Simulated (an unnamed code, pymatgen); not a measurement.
# From a powder pattern to the unit cell

The list is the powder pattern of one crystalline phase, taken with neutrons of λ = 1.1545 Å. Its formula is Al2V. Its calculated density is 3.88 g/cm³.

The pattern is calculated, not measured: kinematic powder neutron diffraction, constant wavelength, bound coherent scattering lengths of natural elements, Lorentz factor 1/(sin² θ cos θ), nuclear scattering alone (pymatgen; isotropic B of 1.49 Å² (V) and 1.71 Å² (Al)). Listed are lines of intensity 1 or more between 1° and 70°, the first 20.

| 2θ (°) | I |
| --- | --- |
| 9.989 | 48.0 |
| 20.056 | 2.9 |
| 20.677 | 100.0 |
| 27.114 | 29.7 |
| 27.584 | 87.8 |
| 30.281 | 33.0 |
| 32.770 | 94.0 |
| 35.481 | 6.8 |
| 36.585 | 47.5 |
| 38.018 | 11.2 |
| 40.761 | 6.0 |
| 42.069 | 2.3 |
| 42.391 | 40.5 |
| 44.912 | 20.2 |
| 46.125 | 17.5 |
| 48.199 | 44.2 |
| 48.782 | 11.3 |
| 51.882 | 5.4 |
| 52.702 | 19.5 |
| 53.786 | 4.8 |

Find the lattice, the cell and the symmetry.

The lines index on tetragonal axes, where 1/d² = (h² + k²)/a² + l²/c². Least squares over the listed lines gives 1/a² = 0.073908 and 1/c² = 0.022748 Å⁻².

```
2θ (°)  1/d² obs  hkl  1/d² calc
 9.989   0.02275  001    0.02275
20.056   0.09099  002    0.09099
20.677   0.09665  101    0.09666
27.114   0.16491  102    0.16490
27.584   0.17056  111    0.17056
30.281   0.20473  003    0.20473
32.770   0.23881  112    0.23881
35.481   0.27863  103    0.27864
36.585   0.29564  200    0.29563
38.018   0.31838  201    0.31838
40.761   0.36397  004    0.36396
42.069   0.38663  202    0.38662
42.391   0.39229  211    0.39229
44.912   0.43786  104    0.43787
46.125   0.46053  212    0.46053
48.199   0.50036  203    0.50036
48.782   0.51179  114    0.51178
51.882   0.57427  213    0.57427
52.702   0.59126  220    0.59127
53.786   0.61401  221    0.61402
```

Cell: a = 3.6784 Å, c = 6.6303 Å; volume 89.7 Å³.

In the true structure no condition holds for general hkl: the lattice is primitive. Further conditions: hk0: h+k=2n (conditions on zones mark glide planes, those on rows screw axes). Absences alone leave P4/n and P4/nmm; intensities must choose among them.

Z = ρV/(1.6605 M) = 3.88 × 89.7/(1.6605 × 104.90) = 2.00, so Z = 2.

The structure behind the pattern is Al2V in P4/nmm (no. 129, origin choice 1):

```
site  atom    x    y       z
  2c     V  1/2    0  0.3111
  2c    Al  1/2    0  0.6909
  2a    Al  1/2  1/2       0
```

The structure is made up (other elements in a known structure type) and was relaxed with DFT (PBEsol) in that symmetry; it need not be stable.

Run times and hardware (Al2V), all on 4 threads of Intel Xeon Platinum 8259CL at 2.50GHz (Skylake/Cascade Lake), shared host:

| program | run | level | atoms | k-mesh | cutoff | wall time |
| --- | --- | --- | --- | --- | --- | --- |
| pymatgen | neutron powder pattern | – | – | – | – | 1.9 s |
| unnamed code | cell relaxation | PBEsol, spin-polarised | 6 | 7×7×5 | 420 eV | 35 s |

[Logs are printed without paths, hosts, clocks, repeated set-up lines and the standing remarks that a program may print on its own settings, such as how far it seeks lower states.]

[A formula made up here can match a known compound.]
